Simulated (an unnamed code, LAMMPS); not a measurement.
# A ladder of settings on liquid calcium in ammonia at 230 K (111 atoms), part 2 of 2

One fixed geometry of liquid calcium in ammonia at 230 K (111 atoms) is solved on a ladder of settings. A setting counts as converged where the r.m.s. difference of forces stays under 1 % of the r.m.s. force.

unnamed code; Kohn-Sham DFT, PBE, PAW (set soft_2), plane waves.

The cell: 27 N, 81 H and 3 Ca. The network of contacts between molecules at the start is that of the classical potential that made the cell. The functional has no dispersion term. The density was typed from a rule of thumb and may lie off the real one at this temperature. The Brillouin zone is sampled at Γ only, in a cell whose shortest periodic width is 11 Å.

So far. Step 8 (Dispersion D3(BJ)+ATM): Forces differ from the reference by 6.6 meV/Å r.m.s., 0.92 % of their size; the pressure by -0.43 GPa. Step 9 (Functional HSE06): Forces differ from the reference by 252 meV/Å r.m.s., 35 % of their size; the pressure by -1.4 GPa. It took 21 min and 73 cycles; the reference's time can't be set against it, since the two runs asked for unlike analyses.

In doubt: the hybrid run may have settled on a false gap or state (step 9), so the values of those runs are not to be relied on.

## (11) What the reference run shows

With the settings judged, the reference run is read for its physics.

Length of the force by element:

```csv
element,coordination,atoms,mean length of the force (eV/Å),spread,least,most
Ca,all,3,0.547,0.0895,0.422,0.627
H,all,81,0.942,0.506,0.139,2.23
N,all,27,1.51,0.709,0.442,3.67
```

Löwdin charges by element (they lack the spilled electrons, 0.045 e an atom on average):

```csv
element,coordination,atoms,mean charge (e),spread,least,most
Ca,all,3,1.50,0.0369,1.45,1.54
H,all,81,0.277,0.0215,0.211,0.321
N,all,27,-0.814,0.0277,-0.859,-0.762
```

States in the cell by windows of 1 eV, zero at the Fermi level; the larger projections on atomic orbitals stand beside the total:

```csv
from (eV),to (eV),total,N p,H s,N s
-18,-12,0.0,0.0,0.0,0.0
-12,-11,12.4,7.9,4.2,0.0
-11,-10,48.2,31.3,16.0,0.1
-10,-9,43.9,29.1,14.2,0.1
-9,-8,3.5,2.3,1.1,0.0
-8,-7,0.8,0.6,0.0,0.1
-7,-6,22.0,18.3,0.7,2.2
-6,-5,25.2,21.8,0.6,2.2
-5,-4,6.1,5.3,0.1,0.5
-4,-2,0.0,0.0,0.0,0.0
-2,-1,2.0,0.0,0.8,0.5
-1,0,2.6,0.1,0.9,0.4
0,1,22.9,1.1,6.1,2.0
1,2,36.5,1.9,9.0,2.7
2,3,27.2,2.2,7.3,1.4
3,4,34.6,4.1,10.7,1.0
4,5,42.8,4.7,12.0,1.0
```

The curve was stored every 0.10 eV, coarse against its broadening of 0.08 eV, so these counts are rough.

Between -26 and -18 eV lie 72 more states.

The levels nearest the highest filled one (over half full), pooled over k-points and spins:

```csv
level less the highest filled one (eV),occupation
-4.93,2
-4.83,2
-4.58,2
-1.27,2
-0.041,2.00
0,1.47
0.0229,0.505
0.0502,0.027
0.199,0
0.286,0
0.523,0
0.601,0
```

Electrostatic potential energy in the ac plane at fractional y = 0.014, with atoms of N and H and Ca within 0.2 Å of it. With pseudopotentials it is smooth inside the atoms' cores, unlike the true potential.

Ten even steps from '0' (-45 eV) to '9' (4 eV), each cell a mean:
```
99999999999999888889999999999999
99999999758999999889999988899999
99999998514689998777889987899999
99999999830049986312578999999999
87899999951159984000268999999999
51589999986789985100378999999999
61148999999999987655789999999999
50038999999999999888999999999999
86568999999999999998789999999999
99989999999999999972027999999747
99999999999999999861014689999626
89999999999999999876562289995115
78999999999999999999998899993002
79999999999999999999999999998446
99999999999999999999999999999999
99999999999999999999999999999999
99999999999999999999999999999999
99999999868999999999999999999999
99999998525899999999999999999999
99999986100699999999999999999999
99999821313899999999999999999999
99999866889999999889999999999999
99999999999999997258999999999999
99999999999999887479999999999999
```
Columns run along a (11.3 Å; values clipped at the 3rd and 97th percentile), rows up along c (11.3 Å). Atoms in or near the plane, at fractional coordinates: N at (0.93, 0.48), H at (0.95, 0.57), N at (0.63, 0.57), H at (0.71, 0.52), H at (0.04, 0.77), H at (0.54, 0.05), H at (0.28, 0.90), N at (0.29, 0.17), H at (0.21, 0.13), Ca at (0.58, 0.79).

ELF in the ac plane at fractional y = 0.014, with atoms of N and H and Ca within 0.2 Å of it. It is the smooth field of the valence electrons, not physical close to the nuclei.

Values, 13 rows by 16 columns, each cell a mean:
```
0.15 0.11 0.05 0.20 0.60 0.37 0.17 0.35 0.42 0.39 0.07 0.04 0.22 0.21 0.04 0.10
0.09 0.06 0.03 0.42 0.91 0.75 0.75 0.18 0.26 0.45 0.17 0.07 0.32 0.31 0.04 0.07
0.78 0.52 0.11 0.13 0.63 0.67 0.75 0.20 0.74 0.83 0.62 0.04 0.04 0.04 0.04 0.25
0.80 0.65 0.42 0.05 0.27 0.47 0.19 0.06 0.35 0.52 0.27 0.06 0.04 0.07 0.06 0.42
0.66 0.82 0.55 0.04 0.02 0.04 0.11 0.12 0.12 0.58 0.82 0.55 0.06 0.04 0.15 0.30
0.21 0.26 0.16 0.01 0.02 0.05 0.09 0.04 0.38 0.76 0.59 0.84 0.25 0.22 0.77 0.86
0.59 0.14 0.02 0.04 0.08 0.08 0.08 0.05 0.29 0.63 0.62 0.89 0.26 0.68 0.69 0.60
0.62 0.17 0.02 0.04 0.08 0.07 0.17 0.10 0.04 0.06 0.08 0.14 0.09 0.69 0.74 0.60
0.05 0.01 0.01 0.07 0.21 0.09 0.03 0.04 0.14 0.13 0.02 0.01 0.02 0.12 0.14 0.07
0.03 0.02 0.06 0.37 0.84 0.57 0.09 0.03 0.11 0.10 0.03 0.01 0.01 0.02 0.03 0.04
0.13 0.05 0.41 0.73 0.56 0.76 0.55 0.03 0.03 0.03 0.01 0.01 0.05 0.17 0.32 0.34
0.19 0.06 0.57 0.94 0.78 0.85 0.38 0.12 0.50 0.42 0.06 0.01 0.02 0.10 0.32 0.39
0.13 0.08 0.08 0.19 0.16 0.14 0.14 0.48 0.87 0.80 0.17 0.01 0.01 0.02 0.08 0.16
```
Columns run along a (11.3 Å), rows up along c (11.3 Å). Atoms in or near the plane, at fractional coordinates: N at (0.93, 0.48), H at (0.95, 0.57), N at (0.63, 0.57), H at (0.71, 0.52), H at (0.04, 0.77), H at (0.54, 0.05), H at (0.28, 0.90), N at (0.29, 0.17), H at (0.21, 0.13), Ca at (0.58, 0.79).

Mean Löwdin charges: Ca +1.50, H +0.28, N -0.81 e (they miss 2.0 % of the electrons, so they add up to more than the cell's charge). Within 0.4 eV of the Fermi level the largest share is H s (56 % of the projected weight).

## (12) Distances and neighbours

Bonds and neighbours are counted at the geometry of the runs.

Density 0.66 g/cm³, 13.15 Å³ an atom.

g(r), total and by pair (bins of 0.2 Å):

```csv
r (Å),total,H-H,H-N,H-Ca,N-N,N-Ca,Ca-Ca
0.90,0.99,0.00,2.79,0.00,0.00,0.00,0.00
1.10,6.27,0.00,17.71,0.00,0.00,0.00,0.00
1.30,0.00,0.00,0.00,0.00,0.00,0.00,0.00
1.50,1.44,2.70,0.00,0.00,0.00,0.00,0.00
1.70,1.62,3.04,0.00,0.00,0.00,0.00,0.00
1.90,0.23,0.24,0.29,0.00,0.00,0.00,0.00
2.10,0.53,0.63,0.53,0.00,0.00,0.00,0.00
2.30,0.71,0.89,0.66,0.00,0.00,0.00,0.00
2.50,0.72,0.65,0.72,1.13,0.00,5.62,0.00
2.70,1.08,1.23,0.54,3.52,0.00,6.80,0.00
2.90,0.80,0.78,0.54,2.51,0.94,3.38,0.00
3.10,1.20,0.95,1.26,2.25,2.33,1.50,0.00
3.30,1.43,1.22,1.44,2.01,2.92,1.38,0.00
3.50,1.31,1.06,1.57,2.56,1.44,0.57,0.00
3.70,1.18,1.05,1.40,1.59,0.93,0.55,0.00
3.90,1.12,1.10,1.10,0.94,1.67,0.00,0.00
4.10,1.07,1.08,1.14,0.85,0.84,0.42,0.00
4.30,1.00,1.00,1.04,0.53,1.13,0.79,0.00
4.50,0.98,1.03,0.98,0.48,1.03,0.36,6.30
4.70,1.01,1.03,0.98,0.98,0.65,2.30,0.00
4.90,0.93,1.02,0.79,1.09,0.85,0.61,0.00
5.10,0.95,1.02,0.88,0.92,0.86,0.27,0.00
5.30,1.01,1.08,0.93,0.94,0.85,1.29,4.64
5.50,0.87,0.78,1.04,0.78,0.63,0.93,0.00
```

A closer look about N37, picked at random: 13 atoms, nearest first, numbered in the order of the input, with positions taken from that point.

```csv
atom,x,y,z,distance (Å),Löwdin charge (e),Fx,Fy,Fz (eV/Å)
N37,0.00,0.00,0.00,0.00,-0.84,0.97,0.68,-0.34
H40,-0.26,-0.46,0.85,1.00,0.27,-0.48,-1.21,1.00
H38,0.80,0.54,0.35,1.03,0.29,0.29,0.47,-0.03
H39,0.51,-0.71,-0.57,1.04,0.31,-0.36,-0.17,0.25
H18,-1.28,-0.40,-1.39,1.93,0.25,-0.38,0.09,-0.79
Ca111,-1.51,1.95,0.31,2.48,1.50,0.17,0.54,-0.17
H24,0.86,2.49,-0.57,2.69,0.25,0.54,0.53,0.15
H20,-0.69,0.15,-2.74,2.83,0.29,1.57,1.18,-0.83
N17,-1.49,-0.32,-2.41,2.85,-0.82,-1.36,-0.64,1.32
H6,-0.33,0.82,2.87,3.00,0.25,-0.22,-0.97,0.19
N21,1.60,2.62,0.16,3.07,-0.79,-0.73,-0.38,0.09
H7,0.81,1.83,2.43,3.15,0.29,0.55,0.35,0.02
H75,2.78,0.89,1.20,3.15,0.28,0.31,-1.33,0.53
```

## (13) What came out

| Property | Result |
| --- | --- |
| free energy per atom | -154.3214 eV/atom |
| pressure | 1.948 GPa |
| r.m.s. force component | 0.711 eV/Å |
| wall time of the 7 DFT runs | 25 min |

What this shows: Tightening the reference moves its forces by 0.0027 % with the preset high at the same cutoff, within the tolerance. No finished run tests a higher cutoff or a denser k-mesh on its own, so convergence there is open, and in a cell without a clear gap sampling can be the largest error. Of the other numerical variants, cutoff 300 eV (4.4 %) and cutoff 200 eV (31 %) lie over 1 %. The doubt told above concerns functional HSE06 (35 %). Among the changes of functional, dispersion, potentials or spin set against this reference that can be judged, functional r2SCAN (500 eV) moves the forces most, by 196 meV/Å r.m.s. (28 %). Left aside here: functional HSE06 (252 meV/Å).

2 levels are partly filled by over 2 % (at Γ alone), and the list of levels jumps by 3.3 eV between -4.58 and -1.27 eV: the Fermi level sits among few, sparse states, as at a band edge, among defect levels or in a metal whose levels bunch into shells on a coarse mesh.

**Limits.** The force components of 0.71 eV/Å r.m.s. hold both thermal displacement and the mismatch between the potential that made the cell and DFT, above all in bond lengths inside molecules. The pressure of 1.9 GPa is that of one thermal frame, in which the classical model's bond lengths enter as well as the volume, without the kinetic term and with the strain of bonds inside molecules.

Wall times in the study that this comes from, which may hold more runs than are used here (CaH27N9, 111 atoms), on shared hosts:

| program | run | level | k-mesh | cutoff | hardware | runs | wall time |
| --- | --- | --- | --- | --- | --- | --- | --- |
| unnamed code | SCF and DOS | PBE | 1×1×1 | 420 eV | 4 threads of Arm Neoverse N1 | 2 | 36 to 44 s each |
| unnamed code | SCF and DOS | r2SCAN | 1×1×1 | 500 eV | 4 threads of Arm Neoverse N1 | 1 | 2.2 min |
| unnamed code | SCF and DOS (altered settings) | PBE | 1×1×1 | 300 eV | 4 threads of Arm Neoverse N1 | 1 | 24 s |
| unnamed code | SCF and DOS (altered settings) | PBE | 1×1×1 | 200 eV | 4 threads of Arm Neoverse N1 | 1 | 15 s |
| unnamed code | SCF and DOS | PBE+D3(BJ) | 1×1×1 | 420 eV | 4 threads of Arm Neoverse N1 | 1 | 37 s |
| unnamed code | SCF and DOS | HSE06 | 1×1×1 | 420 eV | 4 threads of Arm Neoverse N1 | 1 | 21 min |

[Logs are printed without paths, hosts, clocks, repeated set-up lines and the standing remarks that a program may print on its own settings, such as how far it seeks lower states.]

[Hosts, paths, dates, database ids (printed as entryN), source tags and the programs' standing remarks are cut or masked in the printed files.]
